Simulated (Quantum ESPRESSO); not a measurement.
# NiSi2(111), stepped through the number of trilayers, part 3 of 7

What law, if any, do the results for NiSi2(111) follow against the number of trilayers?

Quantum ESPRESSO 7.5; plane-wave DFT, PBE, GBRV ultrasoft pseudopotentials.

So far. Step 2 (Variable-cell relaxation of the reference):  The last row is no step: it is a fresh SCF in the final cell with a new plane-wave basis, -0 meV from the row before.

### 4. Relaxation with pw.x, 2 trilayers

What the set-up leaves free in this member is relaxed.

System of this step: NiSi2(111), 2 trilayers. The cell holds 6 atoms: 4 Si and 2 Ni. Its edges and angles: a = 3.857 Å, b = 3.857 Å, c = 20.719 Å, α = 90.0°, β = 90.0°, γ = 120.0°. It derives from NiSi2. Vacuum lies along c.

Contents of m0.relax.in:

```
&control
  prefix = 'm0.relax'
  outdir = './out'
  pseudo_dir = './pseudo'
  nstep = 40
  forc_conv_thr = 0.001
  calculation = 'relax'
/
&system
  ibrav = 0
  nat = 6
  ntyp = 2
  ecutwfc = 40
  ecutrho = 200
  occupations = 'smearing'
  smearing = 'mv'
  degauss = 0.02
/
&electrons
  conv_thr = 1e-08
  mixing_beta = 0.4
  electron_maxstep = 120
  mixing_mode = 'local-TF'
/
&ions
/
ATOMIC_SPECIES
  Si  28.0850  si_pbe_v1.uspp.F.UPF
  Ni  58.6934  ni_pbe_v1.4.uspp.F.UPF
CELL_PARAMETERS angstrom
  3.85686939100000 0.00000000000000 0.00000000000000
  -1.92843469550000 3.34014687213766 0.00000000000000
  0.00000000000000 0.00000000000000 20.71855485938992
ATOMIC_POSITIONS crystal
  Si  0.666666666700 0.333333333300 0.386426425143
  Ni  0.000000000000 0.000000000000 0.424284283429
  Si  0.333333333300 0.666666666700 0.462142141714
  Si  0.000000000000 0.000000000000 0.537857858286
  Ni  0.333333333300 0.666666666700 0.575715716571
  Si  0.666666666700 0.333333333300 0.613573574857
K_POINTS automatic
  12 12 1 0 0 0
```

Run with:

```sh
OMP_NUM_THREADS=1 mpirun -n 4 pw.x -nk 4 -in m0.relax.in > m0.relax.out
```

Log:

```text
[banner, memory and clock lines left out]
Program PWSCF v.7.5 starts

          URL

     Message from routine setup:
     using ibrav=0 with symmetry is DISCOURAGED, use correct ibrav instead

     G-vector sticks info

     bravais-lattice index     =            0
     lattice parameter (alat)  =       7.2884  a.u.
     unit-cell volume          =    1801.1777 (a.u.)^3
     number of atoms/cell      =            6
     number of atomic types    =            2
     number of electrons       =        52.00
     number of Kohn-Sham states=           31
     kinetic-energy cutoff     =      40.0000  Ry
     charge density cutoff     =     200.0000  Ry
     scf convergence threshold =      1.0E-08
     mixing beta               =       0.4000
     number of iterations used =            8  local-TF  mixing
     energy convergence thresh.=      1.0E-04
     force convergence thresh. =      1.0E-03
     Exchange-correlation=  SLA  PW   PBX  PBC
                           (   1   4   3   4   0   0   0)
     nstep                     =           40

     celldm(1)=   7.288427  celldm(2)=   0.000000  celldm(3)=   0.000000
     celldm(4)=   0.000000  celldm(5)=   0.000000  celldm(6)=   0.000000

     crystal axes: (cart. coord. in units of alat)
               a(1) = (   1.000000   0.000000   0.000000 )
               a(2) = (  -0.500000   0.866025   0.000000 )
               a(3) = (   0.000000   0.000000   5.371858 )

     reciprocal axes: (cart. coord. in units 2 pi/alat)
               b(1) = (  1.000000  0.577350 -0.000000 )
               b(2) = (  0.000000  1.154701  0.000000 )
               b(3) = (  0.000000 -0.000000  0.186155 )

     PseudoPot. # 1 for Si read from file:
     ./pseudo/si_pbe_v1.uspp.F.UPF
     Pseudo is Ultrasoft + core correction, Zval =  4.0
     Generated by new atomic code, or converted to UPF format
     Using radial grid of  899 points,  6 beta functions with:
                l(1) =   0
                l(2) =   0
                l(3) =   1
                l(4) =   1
                l(5) =   2
                l(6) =   2
     Q(r) pseudized with  8 coefficients,  rinner =    0.900   0.900   0.900
                                                       0.900   0.900

     PseudoPot. # 2 for Ni read from file:
     ./pseudo/ni_pbe_v1.4.uspp.F.UPF
     Pseudo is Ultrasoft + core correction, Zval = 18.0
     Generated by new atomic code, or converted to UPF format
     Using radial grid of  865 points,  6 beta functions with:
                l(1) =   0
                l(2) =   0
                l(3) =   1
                l(4) =   1
                l(5) =   2
                l(6) =   2
     Q(r) pseudized with 10 coefficients,  rinner =    0.980   0.980   0.980
                                                       0.980   0.980

     atomic species   valence    mass     pseudopotential
     Si                4.00    28.08500     Si( 1.00)
     Ni               18.00    58.69340     Ni( 1.00)

     12 Sym. Ops., with inversion, found ( 6 have fractional translation)

   Cartesian axes

     site n.     atom                  positions (alat units)
         1        Si     tau(   1) = (   0.5000000   0.2886751   2.0758279  )
         2        Ni     tau(   2) = (   0.0000000   0.0000000   2.2791949  )
         3        Si     tau(   3) = (  -0.0000000   0.5773503   2.4825620  )
         4        Si     tau(   4) = (   0.0000000   0.0000000   2.8892961  )
         5        Ni     tau(   5) = (  -0.0000000   0.5773503   3.0926631  )
         6        Si     tau(   6) = (   0.5000000   0.2886751   3.2960301  )

     number of k points=    19  Marzari-Vanderbilt smearing, width (Ry)=  0.0200
                       cart. coord. in units 2pi/alat
        k(    1) = (   0.0000000   0.0000000   0.0000000), wk =   0.0138889
        k(    2) = (   0.0000000   0.0962250   0.0000000), wk =   0.0833333
        k(    3) = (   0.0000000   0.1924501   0.0000000), wk =   0.0833333
        k(    4) = (   0.0000000   0.2886751   0.0000000), wk =   0.0833333
        k(    5) = (   0.0000000   0.3849002   0.0000000), wk =   0.0833333
        k(    6) = (   0.0000000   0.4811252   0.0000000), wk =   0.0833333
        k(    7) = (   0.0000000  -0.5773503   0.0000000), wk =   0.0416667
        k(    8) = (   0.0833333   0.1443376   0.0000000), wk =   0.0833333
        k(    9) = (   0.0833333   0.2405626   0.0000000), wk =   0.1666667
        k(   10) = (   0.0833333   0.3367877   0.0000000), wk =   0.1666667
        k(   11) = (   0.0833333   0.4330127   0.0000000), wk =   0.1666667
        k(   12) = (   0.0833333   0.5292377   0.0000000), wk =   0.1666667
        k(   13) = (   0.1666667   0.2886751   0.0000000), wk =   0.0833333
        k(   14) = (   0.1666667   0.3849002   0.0000000), wk =   0.1666667
        k(   15) = (   0.1666667   0.4811252   0.0000000), wk =   0.1666667
        k(   16) = (   0.1666667   0.5773503   0.0000000), wk =   0.0833333
        k(   17) = (   0.2500000   0.4330127   0.0000000), wk =   0.0833333
        k(   18) = (   0.2500000   0.5292377   0.0000000), wk =   0.1666667
        k(   19) = (   0.3333333   0.5773503   0.0000000), wk =   0.0277778

     Dense  grid:    86181 G-vectors     FFT dimensions: (  36,  36, 180)

     Smooth grid:    61675 G-vectors     FFT dimensions: (  30,  30, 160)

     Check: negative core charge=   -0.000004

     Initial potential from superposition of free atoms

     starting charge      47.9973, renormalised to      52.0000

     negative rho (up, down):  1.667E-03 0.000E+00
     Starting wfcs are   42 randomized atomic wfcs

     per-process dynamical memory:    79.8 Mb

     Self-consistent Calculation

     iteration #  1     ecut=    40.00 Ry     beta= 0.40
     Davidson diagonalization with overlap
     ethr =  1.00E-02,  avg # of iterations =  8.4

     negative rho (up, down):  3.733E-02 0.000E+00

     total energy              =    -716.45833696 Ry
     estimated scf accuracy    <     111.14571165 Ry

     iteration #  2     ecut=    40.00 Ry     beta= 0.40
     Davidson diagonalization with overlap
     ethr =  1.00E-02,  avg # of iterations =  5.8

     negative rho (up, down):  2.951E-02 0.000E+00

     total energy              =    -724.99581080 Ry
     estimated scf accuracy    <       0.40908271 Ry

     iteration #  3     ecut=    40.00 Ry     beta= 0.40
     Davidson diagonalization with overlap
     ethr =  7.87E-04,  avg # of iterations =  1.5

     negative rho (up, down):  1.085E-02 0.000E+00

     total energy              =    -724.93905950 Ry
     estimated scf accuracy    <       0.17391677 Ry

[...]
-2.9644  -2.6665  -2.6263  -2.2854  -2.2059  -2.1423  -1.9541  -1.6000
    -1.0858  -0.4041   0.6715   1.3267   2.6342   3.6200   4.3241

          k = 0.1667 0.5774 0.0000 (  7696 PWs)   bands (ev):

  -103.6096-103.6096 -64.0495 -64.0493 -64.0491 -64.0489 -63.9234 -63.9233
    -9.1727  -8.7958  -7.6118  -7.1726  -5.4661  -4.1848  -4.0434  -3.6160
    -2.9545  -2.6257  -2.4837  -2.4216  -2.1690  -2.1354  -2.0984  -1.7389
    -0.9119  -0.4873   0.7178   1.1562   2.4304   3.6757   4.2696

          k = 0.2500 0.4330 0.0000 (  7679 PWs)   bands (ev):

  -103.6096-103.6096 -64.0493 -64.0493 -64.0491 -64.0489 -63.9235 -63.9232
    -9.9308  -8.3675  -7.2481  -7.1844  -5.0736  -4.5796  -4.1735  -3.3498
    -3.1233  -2.6741  -2.6557  -2.2815  -2.1866  -2.1598  -1.8904  -1.6533
    -1.0290  -0.2413   0.6667   1.1565   3.2839   3.6081   4.4400

          k = 0.2500 0.5292 0.0000 (  7682 PWs)   bands (ev):

  -103.6096-103.6096 -64.0494 -64.0493 -64.0491 -64.0490 -63.9234 -63.9233
    -9.1665  -8.3135  -7.6143  -7.3797  -5.4925  -4.6422  -4.2559  -3.5532
    -3.1654  -2.5911  -2.5519  -2.4256  -2.1981  -2.1739  -1.9718  -1.8542
    -0.6835  -0.1899   0.4898   0.8297   3.1299   3.9362   4.3700

          k = 0.3333 0.5774 0.0000 (  7668 PWs)   bands (ev):

  -103.6096-103.6096 -64.0494 -64.0492 -64.0492 -64.0491 -63.9234 -63.9234
    -8.5023  -8.5023  -7.9773  -7.3280  -5.2907  -5.2907  -4.1911  -3.4044
    -3.4044  -2.5297  -2.5029  -2.5029  -2.2482  -2.1637  -1.9494  -1.9494
    -0.2220  -0.2220   0.1048   0.7462   3.6649   3.6649   4.1550

     the Fermi energy is     0.6057 ev

!    total energy              =    -724.96997032 Ry
     estimated scf accuracy    <          7.3E-12 Ry
     smearing contrib. (-TS)   =      -0.00255021 Ry
     internal energy E=F+TS    =    -724.96742011 Ry

     The total energy is F=E-TS. E is the sum of the following terms:
     one-electron contribution =   -3121.82816319 Ry
     hartree contribution      =    1563.75766487 Ry
     xc contribution           =     -88.37785066 Ry
     ewald contribution        =     921.48092887 Ry

     convergence has been achieved in  14 iterations

     negative rho (up, down):  1.252E-03 0.000E+00

     Forces acting on atoms (cartesian axes, Ry/au):

     atom    1 type  1   force =     0.00000000    0.00000000    0.00028712
     atom    2 type  2   force =     0.00000000    0.00000000    0.00404326
     atom    3 type  1   force =    -0.00000000   -0.00000000    0.00419336
     atom    4 type  1   force =     0.00000000    0.00000000   -0.00419336
     atom    5 type  2   force =     0.00000000   -0.00000000   -0.00404326
     atom    6 type  1   force =     0.00000000    0.00000000   -0.00028712

     Total force =     0.008248     Total SCF correction =     0.000011
     Energy error            =      1.4E-04 Ry
     Gradient error          =      4.2E-03 Ry/Bohr

     number of scf cycles    =   8
     number of bfgs steps    =   7

     energy             old  =    -724.9698257032 Ry
     energy             new  =    -724.9699703170 Ry

     CASE: energy            _new < energy            _old

     new trust radius        =       0.0135076630 bohr
     new conv_thr            =       0.0000000001 Ry

ATOMIC_POSITIONS (crystal)
Si               0.6666666667        0.3333333333        0.3925111058
Ni              -0.0000000000       -0.0000000000        0.4261422970
Si               0.3333333333        0.6666666667        0.4598123858
Si              -0.0000000000        0.0000000000        0.5401876142
Ni               0.3333333333        0.6666666667        0.5738577030
Si               0.6666666667        0.3333333333        0.6074888942

     XML data file
     NEW-OLD atomic charge density approx. for the potential

     Check: negative core charge=   -0.000004

     negative rho (up, down):  1.240E-03 0.000E+00

     per-process dynamical memory:    90.7 Mb

     Self-consistent Calculation

     iteration #  1     ecut=    40.00 Ry     beta= 0.40
     Davidson diagonalization with overlap
     ethr =  1.00E-06,  avg # of iterations =  6.1

     negative rho (up, down):  1.084E-03 0.000E+00

     total energy              =    -724.97028323 Ry
     estimated scf accuracy    <       0.00268131 Ry

     iteration #  2     ecut=    40.00 Ry     beta= 0.40
     Davidson diagonalization with overlap
     ethr =  5.16E-06,  avg # of iterations =  1.0

     negative rho (up, down):  7.391E-04 0.000E+00

     total energy              =    -724.96987498 Ry
     estimated scf accuracy    <       0.00137472 Ry

     iteration #  3     ecut=    40.00 Ry     beta= 0.40
     Davidson diagonalization with overlap
     ethr =  2.64E-06,  avg # of iterations =  2.2

     negative rho (up, down):  7.361E-04 0.000E+00

     total energy              =    -724.97010560 Ry
     estimated scf accuracy    <       0.00006619 Ry

     iteration #  4     ecut=    40.00 Ry     beta= 0.40
     Davidson diagonalization with overlap
     ethr =  1.27E-07,  avg # of iterations =  2.0

     negative rho (up, down):  6.739E-04 0.000E+00

     total energy              =    -724.97011192 Ry
     estimated scf accuracy    <       0.00002568 Ry

     iteration #  5     ecut=    40.00 Ry     beta= 0.40
     Davidson diagonalization with overlap
     ethr =  4.94E-08,  avg # of iterations =  2.2

     negative rho (up, down):  6.463E-04 0.000E+00

     total energy              =    -724.97010839 Ry
     estimated scf accuracy    <       0.00006032 Ry

     iteration #  6     ecut=    40.00 Ry     beta= 0.40
     Davidson diagonalization with overlap
     ethr =  4.94E-08,  avg # of iterations =  1.9

     negative rho (up, down):  7.256E-04 0.000E+00

     total energy              =    -724.97010398 Ry
     estimated scf accuracy    <       0.00001950 Ry

     iteration #  7     ecut=    40.00 Ry     beta= 0.40
     Davidson diagonalization with overlap
     ethr =  3.75E-08,  avg # of iterations =  2.3

     negative rho (up, down):  8.686E-04 0.000E+00

     total energy              =    -724.97010788 Ry
     estimated scf accuracy    <       0.00000653 Ry

     iteration #  8     ecut=    40.00 Ry     beta= 0.40
     Davidson diagonalization with overlap
     ethr =  1.26E-08,  avg # of iterations =  2.0

     negative rho (up, down):  1.092E-03 0.000E+00

     total energy              =    -724.97010869 Ry
     estimated scf accuracy    <       0.00000122 Ry

     iteration #  9     ecut=    40.00 Ry     beta= 0.40
     Davidson diagonalization with overlap
     ethr =  2.35E-09,  avg # of iterations =  2.1

     negative rho (up, down):  1.196E-03 0.000E+00

     total energy              =    -724.97010878 Ry
     estimated scf accuracy    <       0.00000102 Ry

     iteration # 10     ecut=    40.00 Ry     beta= 0.40
     Davidson diagonalization with overlap
     ethr =  1.97E-09,  avg # of iterations =  1.0

     negative rho (up, down):  1.233E-03 0.000E+00

     total energy              =    -724.97010861 Ry
     estimated scf accuracy    <       0.00000057 Ry

     iteration # 11     ecut=    40.00 Ry     beta= 0.40
     Davidson diagonalization with overlap
     ethr =  1.09E-09,  avg # of iterations =  2.0

     negative rho (up, down):  1.239E-03 0.000E+00

     total energy              =    -724.97010868 Ry
     estimated scf accuracy    <          3.3E-09 Ry

     iteration # 12     ecut=    40.00 Ry     beta= 0.40
     Davidson diagonalization with overlap
     ethr =  6.27E-12,  avg # of iterations =  5.3

     negative rho (up, down):  1.242E-03 0.000E+00

     total energy              =    -724.97010868 Ry
     estimated scf accuracy    <          2.5E-09 Ry

     iteration # 13     ecut=    40.00 Ry     beta= 0.40
     Davidson diagonalization with overlap
     ethr =  4.89E-12,  avg # of iterations =  2.2

     negative rho (up, down):  1.243E-03 0.000E+00

     End of self-consistent calculation

          k = 0.0000 0.0000 0.0000 (  7729 PWs)   bands (ev):

  -103.6178-103.6178 -64.0554 -64.0554 -64.0553 -64.0553 -63.9350 -63.9344
   -12.2621 -10.4744  -6.7442  -4.0899  -
```

Run time: 5.7 min. Hardware: 4 MPI ranks of Arm Neoverse V1, shared host; peak memory 0.79 GiB.

The steps of the relaxation:

```tsv
step	energy less that of the first step (eV)	largest force (eV/Å)
1	0.0000	0.6652
2	-0.0241	0.6082
3	-0.0471	0.5415
4	-0.0751	0.4284
5	-0.1022	0.2177
6	-0.1114	0.1875
7	-0.1135	0.1475
8	-0.1155	0.1078
9	-0.1173	0.0608
10	-0.1178	0.0230
```

The atoms that moved most (Å):

```tsv
atom	dx	dy	dz	length
Si1	0.000	0.000	0.130	0.130
Si6	0.000	0.000	-0.130	0.130
Ni2	0.000	0.000	0.044	0.044
Ni5	0.000	0.000	-0.044	0.044
Si3	0.000	0.000	-0.044	0.044
Si4	0.000	0.000	0.044	0.044
```

Final coordinates:

```cif
data_structure
_symmetry_space_group_name_H-M 'P 1'
_symmetry_Int_Tables_number 1
_cell_length_a 3.8569
_cell_length_b 3.8569
_cell_length_c 20.7186
_cell_angle_alpha 90.000
_cell_angle_beta 90.000
_cell_angle_gamma 120.000
_cell_volume 266.91
loop_
_atom_site_label
_atom_site_type_symbol
_atom_site_fract_x
_atom_site_fract_y
_atom_site_fract_z
_atom_site_occupancy
Si1 Si 0.66667 0.33333 0.39268 1
Ni2 Ni 0.00000 0.00000 0.42642 1
Si3 Si 0.33333 0.66667 0.46004 1
Si4 Si 0.00000 0.00000 0.53996 1
Ni5 Ni 0.33333 0.66667 0.57358 1
Si6 Si 0.66667 0.33333 0.60732 1
```

The relaxation lowers the energy by 20 meV an atom.

Numbers from this step:

| Quantity | Value |
| --- | --- |
| free energy | -9863.7213 eV |
| Fermi energy | 0.6011 eV |

(Continued in part 4 of 7.)

[Logs are printed without paths, hosts, clocks, repeated set-up lines and the standing remarks that a program may print on its own settings, such as how far it seeks lower states.]

[Hosts, paths, dates, database ids (printed as entryN), source tags and the programs' standing remarks are cut or masked in the printed files.]

[Maps of the electrostatic potential energy from the unnamed code leave out the sawtooth potential of an applied field or a dipole correction, so their vacuum need not be flat; planar profiles and work functions include it.]
